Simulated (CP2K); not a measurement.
**Inner-shell spectrum of hydrogen sulfide dimer**

Where do the core excitations of hydrogen sulfide dimer lie (S L₂,₃ edge), and which settings decide that?

Main program and level: CP2K 2026.2; linear-response TDDFT with core-valence separation, all-electron GAPW.

## (1) Set-up

Bond lengths: S1–H3 1.341 Å, S1–H4 1.343 Å, S2–H5 1.341 Å, S2–H6 1.341 Å. Angles: H3–S1–H4 93.0°, H5–S2–H6 93.3°.

## (2) Geometry

The start structure is a rough guess, built from the bonding pattern.

Input file run.inp:

```
&GLOBAL
  PROJECT mol
  RUN_TYPE GEO_OPT
  PRINT_LEVEL LOW
  PREFERRED_DIAG_LIBRARY SCALAPACK
&END GLOBAL
&MOTION
  &GEO_OPT
    OPTIMIZER BFGS
    MAX_ITER 160
    MAX_FORCE 1.0E-3
    RMS_FORCE 6.0E-4
    MAX_DR 2.0E-2
    RMS_DR 1.0E-2
  &END GEO_OPT
&END MOTION
&FORCE_EVAL
  &DFT
    BASIS_SET_FILE_NAME BASIS_MOLOPT_UZH
    POTENTIAL_FILE_NAME POTENTIAL_UZH
    CHARGE 0
    &MGRID
      CUTOFF 320
      REL_CUTOFF 40
    &END MGRID
    &SCF
      EPS_SCF 1.0E-6
      MAX_SCF 60
    &END SCF
    &XC
      &XC_FUNCTIONAL PBE
      &END XC_FUNCTIONAL
    &END XC
  &END DFT
  &SUBSYS
    &CELL
      ABC 11 11 11
      PERIODIC XYZ
    &END CELL
    &TOPOLOGY
      &CENTER_COORDINATES
      &END CENTER_COORDINATES
    &END TOPOLOGY
    &COORD
      S    -1.564900    1.959800    0.419800
      S     0.944600   -1.081100   -0.361600
      H    -1.824300    1.286800    1.550200
      H    -0.685000    1.040400   -0.010300
      H     0.844400   -2.081700   -1.249500
      H     2.285300   -1.124100   -0.348600
    &END COORD
    &KIND S
      BASIS_SET TZV2P-MOLOPT-PBE-GTH-q6
      POTENTIAL GTH-PBE-q6
    &END KIND
    &KIND H
      BASIS_SET TZV2P-MOLOPT-PBE-GTH-q1
      POTENTIAL GTH-PBE-q1
    &END KIND
  &END SUBSYS
&END FORCE_EVAL
```

The run is started by

```bash
OMP_NUM_THREADS=2 cp2k.psmp -i run.inp -o run.out
```

Numbers of over 12 decimals in the logs are rounded to 6 here.

Log:

```text
 [... set-up and first SCF ...]
    11 DIIS/Diag.  0.86E-06    1.2     0.00000062       -22.7822472975 -2.05E-11
  *** SCF run converged in    11 steps ***
  Electronic density on regular grids:        -15.9999999999        0.0000000001
  Core density on regular grids:               15.9999999984       -0.0000000016
  Total charge density on r-space grids:       -0.0000000015
  Total charge density g-space grids:          -0.0000000015
  Overlap energy of the core charge distribution:               4.86239e-07
[...]
Total charge density on r-space grids:       -0.0000000016
  Total charge density g-space grids:          -0.0000000016
  Overlap energy of the core charge distribution:               3.87824e-07
  Self energy of the core charge distribution:                -53.971083
  Core Hamiltonian energy:                                     12.639476
  Hartree energy:                                              24.388601
  Exchange-correlation energy:                                 -5.840299
  Total energy:                                               -22.783303
 ENERGY| Total FORCE_EVAL ( QS ) energy [hartree]            -22.783303
```

The job ended after 1.8 min (2 threads of Arm Neoverse V1, shared host; peak memory 0.73 GiB).

The optimisation converged. Bond lengths (Å): S–H 1.350 to 1.353.

## (3) S L₂,₃ edge, PBEh(45%), aug-cc-pVTZ

These atoms are excited: S1 (bonded to 2 H) and S2 (bonded to 2 H).

Input file run.inp:

```
&GLOBAL
  PROJECT mol
  RUN_TYPE ENERGY
  PRINT_LEVEL LOW
  PREFERRED_DIAG_LIBRARY SCALAPACK
&END GLOBAL
&FORCE_EVAL
  &DFT
    BASIS_SET_FILE_NAME EMSL_BASIS_SETS
    POTENTIAL_FILE_NAME POTENTIAL
    AUTO_BASIS RI_XAS MEDIUM
    CHARGE 0
    &MGRID
      CUTOFF 300
      REL_CUTOFF 50
      NGRIDS 5
    &END MGRID
    &QS
      METHOD GAPW
    &END QS
    &POISSON
      PERIODIC NONE
      PSOLVER WAVELET
    &END POISSON
    &SCF
      SCF_GUESS ATOMIC
      EPS_SCF 1.0E-07
      MAX_SCF 60
    &END SCF
    &RELATIVISTIC
      METHOD ZORA
      ZORA_TYPE MP
      TRANSFORMATION ATOM
    &END RELATIVISTIC
    &XC
      &XC_FUNCTIONAL
        &HYB_GGA_XC_PBEH
          _BETA 0.45
        &END HYB_GGA_XC_PBEH
      &END XC_FUNCTIONAL
      &HF
        FRACTION 0.45
        &MEMORY
          MAX_MEMORY 4800
        &END MEMORY
      &END HF
    &END XC
    &XAS_TDP
      &DONOR_STATES
        DEFINE_EXCITED BY_INDEX
        ATOM_LIST 1 2
        STATE_TYPES 2p 2p
        N_SEARCH 10
        LOCALIZE
      &END DONOR_STATES
      TAMM_DANCOFF T
      N_EXCITED 14
      EXCITATIONS RCS_SINGLET
      EXCITATIONS RCS_TRIPLET
      SOC
      GRID S 150 200
      &KERNEL
        RI_REGION 3
        &XC_FUNCTIONAL
          &HYB_GGA_XC_PBEH
            _BETA 0.45
          &END HYB_GGA_XC_PBEH
        &END XC_FUNCTIONAL
        &EXACT_EXCHANGE
          FRACTION 0.45
        &END EXACT_EXCHANGE
      &END KERNEL
    &END XAS_TDP
    &LOCALIZE
    &END LOCALIZE
  &END DFT
  &SUBSYS
    &CELL
      ABC 13 13 13
      PERIODIC NONE
    &END CELL
    &TOPOLOGY
      &CENTER_COORDINATES
      &END CENTER_COORDINATES
    &END TOPOLOGY
    &COORD
      S    -1.623527    2.021976    0.419474
      S     0.995087   -1.346571   -0.151165
      H    -1.796725    1.280683    1.533895
      H    -0.719196    1.139785   -0.064997
      H     0.856556   -2.029623   -1.308884
      H     2.287806   -1.066251   -0.428323
    &END COORD
    &KIND S
      BASIS_SET aug-cc-pVTZ
      POTENTIAL ALL
    &END KIND
    &KIND H
      BASIS_SET aug-cc-pVTZ
      POTENTIAL ALL
    &END KIND
  &END SUBSYS
&END FORCE_EVAL
```

Log:

```text
[banner, memory and clock lines left out]
 [... set-up lines ...]
 [... banner ...]
 TOTAL NUMBERS AND MAXIMUM NUMBERS
  Total number of            - Atomic kinds:                                   2
                             - Atoms:                                          6
                             - Shell sets:                                    62
                             - Shells:                                        68
                             - Primitive Cartesian functions:                106
                             - Cartesian basis functions:                    218
                             - Spherical basis functions:                    192
  Maximum angular momentum of the orbital basis functions:                     3
 SCF PARAMETERS         Density guess:                                    ATOMIC
                        max_scf:                                              60
                        max_scf_history:                                       0
                        max_diis:                                              4
                        eps_scf:                                        1.00E-07
                        eps_scf_history:                                0.00E+00
                        eps_diis:                                       1.00E-01
                        eps_eigval:                                     1.00E-05
                        level_shift [a.u.]:                             0.000000
                        Mixing method:                           DIRECT_P_MIXING
                        No outer SCF
 Extrapolation method: initial_guess
 Number of electrons:                                                         36
 Number of occupied orbitals:                                                 18
 Number of molecular orbitals:                                                18
 Number of orbital functions:                                                192
 Number of independent orbital functions:                                    192
 SCF WAVEFUNCTION OPTIMIZATION
  Step     Update method      Time    Convergence         Total energy    Change
     1 P_Mix/Diag. 0.40E+00   15.4     0.34894771      -801.6029092597 -8.02E+02
     2 P_Mix/Diag. 0.40E+00    3.3     0.21808397      -801.5743009152  2.86E-02
     3 P_Mix/Diag. 0.40E+00    3.3     0.12743629      -801.5792504886 -4.95E-03
     4 P_Mix/Diag. 0.40E+00    3.4     0.07175358      -801.5908601051 -1.16E-02
     5 DIIS/Diag.  0.40E-02    3.3     0.04050462      -801.6011090147 -1.02E-02
     6 DIIS/Diag.  0.42E-03    3.3     0.00061890      -801.6215526758 -2.04E-02
     7 DIIS/Diag.  0.16E-03    3.4     0.00031540      -801.6215536267 -9.51E-07
     8 DIIS/Diag.  0.14E-03    3.3     0.00024240      -801.6215536226  4.07E-09
     9 DIIS/Diag.  0.20E-04    3.3     0.00003209      -801.6215536829 -6.03E-08
    10 DIIS/Diag.  0.65E-05    3.4     0.00000512      -801.6215536850 -2.10E-09
    11 DIIS/Diag.  0.49E-06    3.4     0.00000056      -801.6215536850 -7.98E-11
    12 DIIS/Diag.  0.17E-06    3.3     0.00000005      -801.6215536850 -1.48E-12
  *** SCF run converged in    12 steps ***
  Electronic density on regular grids:        -19.1167801259       16.8832198741
  Core density on regular grids:               36.0000000000       -0.0000000000
  Hard and soft densities (Lebedev):          -86.3715171128      -69.4882968587
  Total Rho_soft + Rho1_hard - Rho1_soft      -36.0000003800
  Total charge density (r-space):              -0.0000003800
  Total Rho_soft + Rho0_soft (g-space):        -0.0000004053
  Overlap energy of the core charge distribution:               1.00971e-06
  Self energy of the core charge distribution:               -349.528880
  Core Hamiltonian energy:                                   -457.974347
  Hartree energy:                                              81.252714
  Exchange-correlation energy:                                 -4.772839
  Hartree-Fock Exchange energy:                               -23.156811
  GAPW| Exc from hard and soft atomic rho1:                   -24.702281
  GAPW| local Eh = 1 center integrals:                        -22.739110
  Total energy:                                              -801.621554
  !===========================================================================!
  !                              XAS TDP                                      !
  !    Starting TDDFPT driven X-rays absorption spectroscopy calculations     !
  !===========================================================================!
  # Create and initialize the XAS_TDP environment
 LOCALIZE| The spread relative to a set of orbitals is computed
 LOCALIZE| Orbitals to be localized: Those with index between          1 and       10
 LOCALIZE| Spread defined by the Berry phase operator
 LOCALIZE| Optimal unitary transformation generated by Jacobi algorithm
  XAS_TDP| Reference calculation: Restricted Closed-Shell Kohn-Sham
  XAS_TDP| Tamm-Dancoff Approximation (TDA): On
  XAS_TDP| Transition Dipole Representation: VELOCITY
  XAS_TDP| EPS_PGF_XAS: 1.0E-05 (= EPS_PGF_ORB)
  XAS_TDP| EPS_FILTER: 1.0E-10
  XAS_TDP| Radial Grid(s) Info: Kind,  na,  nr
                                   S, 150, 200
  XAS_TDP| RI Region's Radius:  3.00 Ang
  XAS_TDP| XC Kernel Functional(s) used for the kernel:
 [... set-up lines ...]
  XAS_TDP| Exact Exchange Kernel: Yes
  EXACT_EXCHANGE| Scale: 0.450
  EXACT_EXCHANGE| Potential : Coulomb
  EXACT_EXCHANGE| EPS_SCREENING: 1.0E-08
  XAS_TDP| Overlap matrix occupation:  1.00
  # Localizing core orbitals for better identification
    Spread Functional     sum_in -w_i ln(|z_in|^2)    sum_in w_i(1-|z_in|^2)
                          sum_in w_i(1-|z_in|^2)/n
    Initial Spread (Berry) :                 2.0279327756        2.0221560941
                                             0.2022156094
    Localization by iterative Jacobi rotation
    Localization  for spin   1 converged in    780 iterations
    Spread Functional     sum_in -w_i ln(|z_in|^2)    sum_in w_i(1-|z_in|^2)
                          sum_in w_i(1-|z_in|^2)/n
    Total Spread (Berry) :                   1.6117025616        1.6082561293
                                             0.1608256129
  # Diagonalize localized MOs wrt the KS matrix in the subspace of each excited
    atom for better donor state identification.
  # Assign the relevant subset of the   10  lowest energy MOs to excited atoms
                    Associated    Associated        Distance to   MO spread (Ang^2)
  Spin  MO index    atom index     atom kind    MO center (Ang)   -w_i ln(|z_ij|^2)
     1         1             2             S          8.960E-07           3.544E-03
     1         2             1             S          1.536E-06           3.545E-03
     1         3             2             S          1.767E-03           7.582E-02
     1         4             1             S          1.750E-03           7.582E-02
     1         5             2             S          3.024E-04           6.830E-02
     1         6             2             S          1.490E-03           6.824E-02
     1         7             2             S          8.614E-05           6.800E-02
     1         8             1             S          3.145E-04           6.832E-02
     1         9             1             S          1.466E-03           6.825E-02
     1        10             1             S          7.253E-05           6.800E-02
  # Integrating the xc kernel on the atomic grids ...
      Excited atom, natoms in RI_REGION:
                 1                    3
                 2                    3
  # Computing the RI 3-center Coulomb integrals ...
  # Computing the RI 3-center Exchange integrals for batch    1(/   1) of 2 atoms of kind: S
  # Start of calculations for donor state of type 2p for atom   1 of kind S
    The following localized MO(s) have been associated with the donor state(s)
    based on the overlap with the components of a minimal STO basis:
                                             Spin   MO index     overlap(sum)
                                                1          8          1.68714
                                                1          9          1.58122
                                                1         10          1.44062
    The next best overlap for spin 1 is 0.01192 for MO with index    4
    Mulliken population analysis retricted to the associated MO(s) yields:
                                                  Spin  MO index     charge
                                                     1         8      1.021
                                                     1         9      1.013
                                                     1        10      1.001
    Calculations done:
    First singlet XAS excitation energy (eV):                162.944410
    First triplet XAS excitation energy (eV):                162.503334
    First SOC XAS excitation energy (eV):                    162.212238
  # Start of calculations for donor state of type 2p for atom   2 of kind S
    The following localized MO(s) have been associated with the donor state(s)
    based on the overlap with the components of a minimal STO basis:
                                             Spin   MO index     overlap(sum)
                                                1          5          1.70677
                                                1          6          1.60161
                                                1          7          1.57935
    The next best overlap for spin 1 is 0.01140 for MO with index    3
    Mulliken population analysis retricted to the associated MO(s) yields:
                                                  Spin  MO index     charge
                                                     1         5      1.018
                                                     1         6      1.012
                                                     1         7      1.001
    Calculations done:
    First singlet XAS excitation energy (eV):                163.067117
    First triplet XAS excitation energy (eV):                162.639464
    First SOC XAS excitation energy (eV):                    162.335845
  !===========================================================================!
  !     End of TDDFPT driven X-rays absorption spectroscopy calculations      !
  !===========================================================================!
 ENERGY| Total FORCE_EVAL ( QS ) energy [hartree]           -801.621554
```

The job ended after 85 s (2 threads; peak memory 1.9 GiB; 2.2 min of CPU time).

192 basis functions. The leading line of an atom is its first one with 35 % of the strongest within 2.5 eV of its lowest line over the strength cut. The first lines with a strength over 0.0003, states within 0.01 eV together:

| atom | energy (eV) | states | strength, one atom |
| --- | --- | --- | --- |
| S1 (bonded to 2 H) | 162.25 | 1 | 0.0006 |
|  | 162.47 | 1 | 0.0005 |
|  | 162.62 | 1 | 0.0029 |
|  | 162.89 | 1 | 0.0022 |
|  | 163.11 | 2 | 0.0004 |
|  | 163.54 | 1 | 0.0040 |
|  | 163.58 | 1 | 0.0012 |
| S2 (bonded to 2 H) | 162.37 | 1 | 0.0006 |
|  | 162.69 | 1 | 0.0028 |
|  | 162.93 | 1 | 0.0026 |
|  | 163.22 | 2 | 0.0003 |
|  | 163.56 | 1 | 0.0051 |
|  | 163.59 | 1 | 0.0013 |
|  | 163.67 | 1 | 0.0027 |

Broadened with Gaussians of full width 0.5 eV, alike atoms added (oscillator strength per eV; rows of zeros left out):

| E (eV) | sum | S1 | S2 |
| --- | --- | --- | --- |
| 162.00 | 0.001 | 0.001 | 0.000 |
| 162.25 | 0.005 | 0.003 | 0.002 |
| 162.50 | 0.012 | 0.007 | 0.005 |
| 162.75 | 0.017 | 0.009 | 0.009 |
| 163.00 | 0.013 | 0.006 | 0.007 |
| 163.25 | 0.015 | 0.008 | 0.008 |
| 163.50 | 0.038 | 0.019 | 0.019 |
| 163.75 | 0.037 | 0.018 | 0.019 |
| 164.00 | 0.016 | 0.007 | 0.009 |
| 164.25 | 0.012 | 0.006 | 0.006 |
| 164.50 | 0.027 | 0.014 | 0.013 |
| 164.75 | 0.027 | 0.013 | 0.014 |
| 165.00 | 0.008 | 0.004 | 0.005 |
| 165.25 | 0.002 | 0.002 | 0.001 |
| 165.50 | 0.005 | 0.004 | 0.001 |
| 165.75 | 0.010 | 0.007 | 0.003 |
| 166.00 | 0.012 | 0.007 | 0.005 |
| 166.25 | 0.011 | 0.003 | 0.008 |
| 166.50 | 0.015 | 0.007 | 0.008 |
| 166.75 | 0.027 | 0.014 | 0.013 |
| 167.00 | 0.024 | 0.011 | 0.013 |
| 167.25 | 0.022 | 0.007 | 0.015 |
| 167.50 | 0.040 | 0.015 | 0.025 |
| 167.75 | 0.045 | 0.023 | 0.022 |
| 168.00 | 0.035 | 0.014 | 0.021 |
| 168.25 | 0.020 | 0.005 | 0.015 |
| 168.50 | 0.021 | 0.008 | 0.012 |
| 168.75 | 0.026 | 0.013 | 0.013 |

(Part 1 of 2 ends here.)

[Banner, clock and machine lines of the logs are left out without a mark of their own.]

[Logs are printed without paths, hosts, clocks, repeated set-up lines and the standing remarks that a program may print on its own settings, such as how far it seeks lower states.]

[Hosts, paths, dates, database ids (printed as entryN), source tags and the programs' standing remarks are cut or masked in the printed files.]
